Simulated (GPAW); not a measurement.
# Work function of Bi2Te3 quintuple layer monolayer at several levels, part 2 of 2

Wanted: work functions and dipole of Bi2Te3 quintuple layer monolayer, with the cost of each level. Where a layer proves gapped, the work function hangs on where the smearing puts the Fermi level, and the band edges take its place.

GPAW 26.7.0; GPAW, PAW setups; layer in a repeated cell with vacuum, relaxation of atoms and in-plane cell (the session's first sound run).

So far, upper work function (eV): step 3 (plane waves, PBE) 4.91; step 4 (self-consistent run: xc = "vdW-DF2", GPAW, PAW setups, GPAW) 5.22; step 5 (self-consistent run: xc = "revPBE") 4.80; step 6 (self-consistent run: xc = "RPBE") 4.80; step 7 (OptPBE vdW: xc = "optPBE-vdW", GPAW, PAW setups, GPAW) 5.09.

## (8) Self-consistent run: xc = "LDA"

Level of this step: GPAW, PAW setups; slab in vacuum (GPAW).

The same geometry under LDA, to see how far the functional moves the levels against the vacuum.

Contents of run.py:

```python
import json
import numpy as np
from ase import Atoms
from gpaw import GPAW, PW

slab = Atoms(
    ['Te', 'Bi', 'Te', 'Bi', 'Te'],
    positions=[
        [-0.00000, 2.55298, 9.00000],
        [2.21094, 1.27649, 10.71829],
        [0.00000, -0.00000, 12.78066],
        [-0.00000, 2.55298, 14.84303],
        [2.21094, 1.27649, 16.56132]],
    cell=[[4.42188, -0.0, 0.0], [-2.21094, 3.82946, 0.0], [0.0, 0.0, 25.5613]],
    pbc=[True, True, False])

slab.calc = GPAW(mode=PW(400), xc='LDA', kpts={'size': (9, 9, 1), 'gamma': True},
                 occupations={'name': 'fermi-dirac', 'width': 0.05}, nbands='160%',
                 convergence={'density': 1e-05}, maxiter=200,
                 poissonsolver={'dipolelayer': 'xy'},
                 symmetry={'tolerance': 1e-3}, txt='slab.txt')
result = {}
energy = slab.get_potential_energy()
fermi = slab.calc.get_fermi_level()
v = slab.calc.get_electrostatic_potential().mean((0, 1)) - fermi
n = slab.calc.get_pseudo_density().mean((0, 1))
L = slab.cell[2, 2]
z = np.arange(len(v)) * L / len(v)
low, high = slab.positions[:, 2].min(), slab.positions[:, 2].max()
below, above = np.interp([low - 6.8, high + 6.8], z, v)
slopes = [np.interp(x, z, np.gradient(v, z)) for x in (low - 6.8, high + 6.8)]
eps = np.array([[slab.calc.get_eigenvalues(k, s) for k in range(len(slab.calc.get_ibz_k_points()))]
                for s in range(slab.calc.get_number_of_spins())]) - fermi
top, bottom = eps[eps < 0].max(), eps[eps > 0].min()
dipole = slab.get_dipole_moment()[2]
print(f'energy {energy:.4f} eV, Fermi level {fermi:.4f} eV, dipole {dipole:.5f} e A')
print(f'potential 6.8 A off the faces, from the Fermi level: lower {below:.4f} eV, upper {above:.4f} eV')
print(f'slope of the potential there: lower {slopes[0]:.5f}, upper {slopes[1]:.5f} eV/A')
print(f'nearest levels on the mesh: {top:.4f} and {bottom:.4f} eV')
print('magnetic moment', round(slab.get_magnetic_moment(), 3))
result.update(energy=energy, fermi=fermi, dipole=dipole, below=below, above=above, slopes=slopes, edges=[top, bottom],
              z=z.tolist(), v=v.tolist(), n=n.tolist(), positions=slab.positions.tolist(),
              forces=slab.get_forces(apply_constraint=False).tolist(), moments=slab.get_magnetic_moments().tolist())
json.dump(result, open('result.json', 'w'))
```

The run is started by

```bash
$ OMP_NUM_THREADS=1 OPENBLAS_NUM_THREADS=1 python run.py
```

What it wrote:

```text
energy -22.9354 eV, Fermi level -1.0076 eV, dipole -0.00067 e A
potential 6.8 A off the faces, from the Fermi level: lower 5.1886 eV, upper 5.1842 eV
slope of the potential there: lower 0.00007, upper -0.00007 eV/A
nearest levels on the mesh: -0.4795 and 0.3505 eV
magnetic moment 0.0
```

Run time: 79 s. Hardware: 1 thread of Arm Neoverse V1, shared host; peak memory 0.29 GiB.

Numbers from this step:

| Quantity | Value |
| --- | --- |
| dipole along the normal | -6.69e-4 e·Å |
| levels nearest the Fermi level on the mesh | -0.4795, 0.3505 eV from the Fermi level |
| upper work function | 5.184 eV |
| lower work function | 5.189 eV |
| upper ionisation energy | 5.664 eV |

The electrostatic potential energy of an electron (without an applied field's), less the Fermi level, planar mean oscillates, so the rows of the table below give means over windows of 2.02 Å about each position, cut where the curve ends. Its maxima inside the range that stand out by 2 % of the span (Å: eV): 9.8: -3.06, 11.8: -0.182, 13.7: -0.183, 15.8: -3.06. Its minima: 9.1: -11.5, 10.8: -12.2, 12.8: -11.3, 14.8: -12.2, 16.5: -11.6.

Table of electrostatic potential energy of an electron (without an applied field's), less the Fermi level, planar mean by z; means over each step:

| z (Å) | electrostatic potential energy of an electron (without an applied field's), less the Fermi level, planar mean (eV) |
| --- | --- |
| 1.01 | 5.19 |
| 3.03 | 5.19 |
| 5.05 | 5.19 |
| 7.07 | 4.61 |
| 9.09 | -5.60 |
| 11.11 | -5.83 |
| 13.13 | -5.04 |
| 15.15 | -6.96 |
| 17.17 | -2.86 |
| 19.19 | 5.10 |
| 21.21 | 5.18 |
| 23.23 | 5.18 |
| 25.25 | 5.18 |

The highest filled level lies 0.480 eV under the Fermi level, so the ionisation energy from the upper face is 5.184 + 0.480 = 5.664 eV, against 5.436 eV in the base run.

## (9) Real-space grid: mode = "fd"

A real-space grid is a second complete basis, so it checks the plane-wave result.

Changes to run.py since step 8:

```diff
@@ -3,3 +3,3 @@
 from ase import Atoms
-from gpaw import GPAW, PW
+from gpaw import GPAW
 
@@ -16,3 +16,3 @@
 
-slab.calc = GPAW(mode=PW(400), xc='LDA', kpts={'size': (9, 9, 1), 'gamma': True},
+slab.calc = GPAW(mode='fd', h=0.18, xc='PBE', kpts={'size': (9, 9, 1), 'gamma': True},
                  occupations={'name': 'fermi-dirac', 'width': 0.05}, nbands='160%',
```

What it wrote:

```text
energy -20.1085 eV, Fermi level -4.9096 eV, dipole 0.00042 e A
potential 6.8 A off the faces, from the Fermi level: lower 4.9118 eV, upper 4.9074 eV
slope of the potential there: lower -0.00000, upper 0.00000 eV/A
nearest levels on the mesh: -0.5295 and 0.4006 eV
magnetic moment 0.0
```

Wall time 4.4 min (1 thread); peak memory 0.93 GiB.

This step gave:

```yaml
dipole_along_the_normal: 4.21e-4 e·Å
levels_nearest_the_fermi_level_on_the_mesh: -0.5295, 0.4006 eV from the Fermi level
upper_work_function: 4.907 eV
lower_work_function: 4.912 eV
upper_ionisation_energy: 5.437 eV
```

The highest filled level lies 0.530 eV under the Fermi level, so the ionisation energy from the upper face is 4.907 + 0.530 = 5.437 eV, against 5.436 eV in the base run.

## (10) Atomic orbitals: mode = "lcao"

Atom-centred orbitals end a few angstrom from the surface, which tests how much the density's tail matters.

Changes to run.py since step 9:

```diff
@@ -16,4 +16,4 @@
 
-slab.calc = GPAW(mode='fd', h=0.18, xc='PBE', kpts={'size': (9, 9, 1), 'gamma': True},
-                 occupations={'name': 'fermi-dirac', 'width': 0.05}, nbands='160%',
+slab.calc = GPAW(mode='lcao', basis='dzp', h=0.18, xc='PBE', kpts={'size': (9, 9, 1), 'gamma': True},
+                 occupations={'name': 'fermi-dirac', 'width': 0.05}, nbands='120%',
                  convergence={'density': 1e-05}, maxiter=200,
```

What it wrote:

```text
energy -17.1877 eV, Fermi level -4.6949 eV, dipole 0.00042 e A
potential 6.8 A off the faces, from the Fermi level: lower 4.6971 eV, upper 4.6926 eV
slope of the potential there: lower -0.00000, upper -0.00000 eV/A
nearest levels on the mesh: -0.5585 and 0.4319 eV
magnetic moment 0.0
```

Run time: 36 s. Hardware: 1 thread; peak memory 0.35 GiB.

This step gave:

* dipole along the normal: 4.22e-4 e·Å
* levels nearest the Fermi level on the mesh: -0.5585, 0.4319 eV from the Fermi level
* upper work function: 4.693 eV
* lower work function: 4.697 eV
* upper ionisation energy: 5.251 eV

The highest filled level lies 0.558 eV under the Fermi level, so the ionisation energy from the upper face is 4.693 + 0.558 = 5.251 eV, against 5.436 eV in the base run.

## (11) The ladder

Times are for 1 thread of Arm Neoverse V1, shared host. Results by setting:

| no. | run | upper ionisation energy (eV) | time | memory (GiB) |
| --- | --- | --- | --- | --- |
| 1 | pw | 5.436 | 80 s | 0.29 |
| 2 | vdW DF2 | 5.769 | 97 s | 0.56 |
| 3 | revPBE | 5.352 | 81 s | 0.29 |
| 4 | RPBE | 5.355 | 80 s | 0.29 |
| 5 | optPBE vdW | 5.640 | 1.7 min | 0.56 |
| 6 | LDA | 5.664 | 79 s | 0.29 |
| 7 | fd | 5.437 | 4.4 min | 0.93 |
| 8 | lcao | 5.251 | 36 s | 0.35 |

## (12) Side by side

Results and costs are gathered.

This step: comparison of work functions, dipole and cost (GPAW 26.7.0).

Ladder, by row:

| step | code | work function, upper (eV) | work function, lower (eV) | dipole (e Å) | wall time (s) | peak memory (GiB) | threads |
| --- | --- | --- | --- | --- | --- | --- | --- |
| pw | GPAW | 4.906 | 4.911 | -6.53e-4 | 79.61 | 0.29 | 1 |
| vdW-DF2 | GPAW | 5.216 | 5.22 | -6.51e-4 | 96.91 | 0.56 | 1 |
| revPBE | GPAW | 4.8 | 4.805 | -6.50e-4 | 80.7 | 0.29 | 1 |
| RPBE | GPAW | 4.796 | 4.8 | -6.49e-4 | 80.26 | 0.29 | 1 |
| optPBE-vdW | GPAW | 5.088 | 5.093 | -6.51e-4 | 104.1 | 0.56 | 1 |
| LDA | GPAW | 5.184 | 5.189 | -6.69e-4 | 79.22 | 0.29 | 1 |
| fd | GPAW | 4.907 | 4.912 | 4.21e-4 | 262 | 0.93 | 1 |
| lcao | GPAW | 4.693 | 4.697 | 4.22e-4 | 36.17 | 0.35 | 1 |

## (13) Outcome

| Quantity | Value |
| --- | --- |
| work function, both faces (Fermi level placed in the gap by the smearing) | 4.91 eV |
| ionisation energy from the upper face (highest filled level on the mesh) | 5.44 eV |
| electron affinity from the upper face (lowest empty Kohn-Sham level on the mesh) | 4.51 eV |
| dipole along the normal | -6.5e-4 e Å, near the numerical noise |

With plane waves and PBE the ionisation energy from the upper face is 5.44 eV and the Kohn-Sham electron affinity 4.51 eV. The levels nearest the Fermi level on the mesh lie 0.930 eV apart, so the slab is gapped there: the smearing puts the Fermi level inside the gap, and from either face the ionisation energy is the work function plus 0.53 eV. Both are Kohn-Sham levels on the mesh, and semilocal gaps are too small, so the affinity tends to come out too large and the ionisation energy too small. Work functions of a gapped slab move with the place of the Fermi level in the gap; over the runs without a planted fault the highest filled level on the mesh lies 5.25 (lcao) to 5.77 eV (vdW-DF2) under the upper vacuum level. With elements this heavy, spin-orbit coupling can move band edges by tenths of an eV. The small printed dipole stands for a step of 7.0 meV from the lower to the upper face, and the probes find -4.4 meV; values this small are near the numerical noise of both. The layer's cell and atoms come from the relaxation; spin-orbit coupling and temperature are left out.

[Logs are printed without paths, hosts, clocks, repeated set-up lines and the standing remarks that a program may print on its own settings, such as how far it seeks lower states.]

[Hosts, paths, dates, database ids (printed as entryN), source tags and the programs' standing remarks are cut or masked in the printed files.]
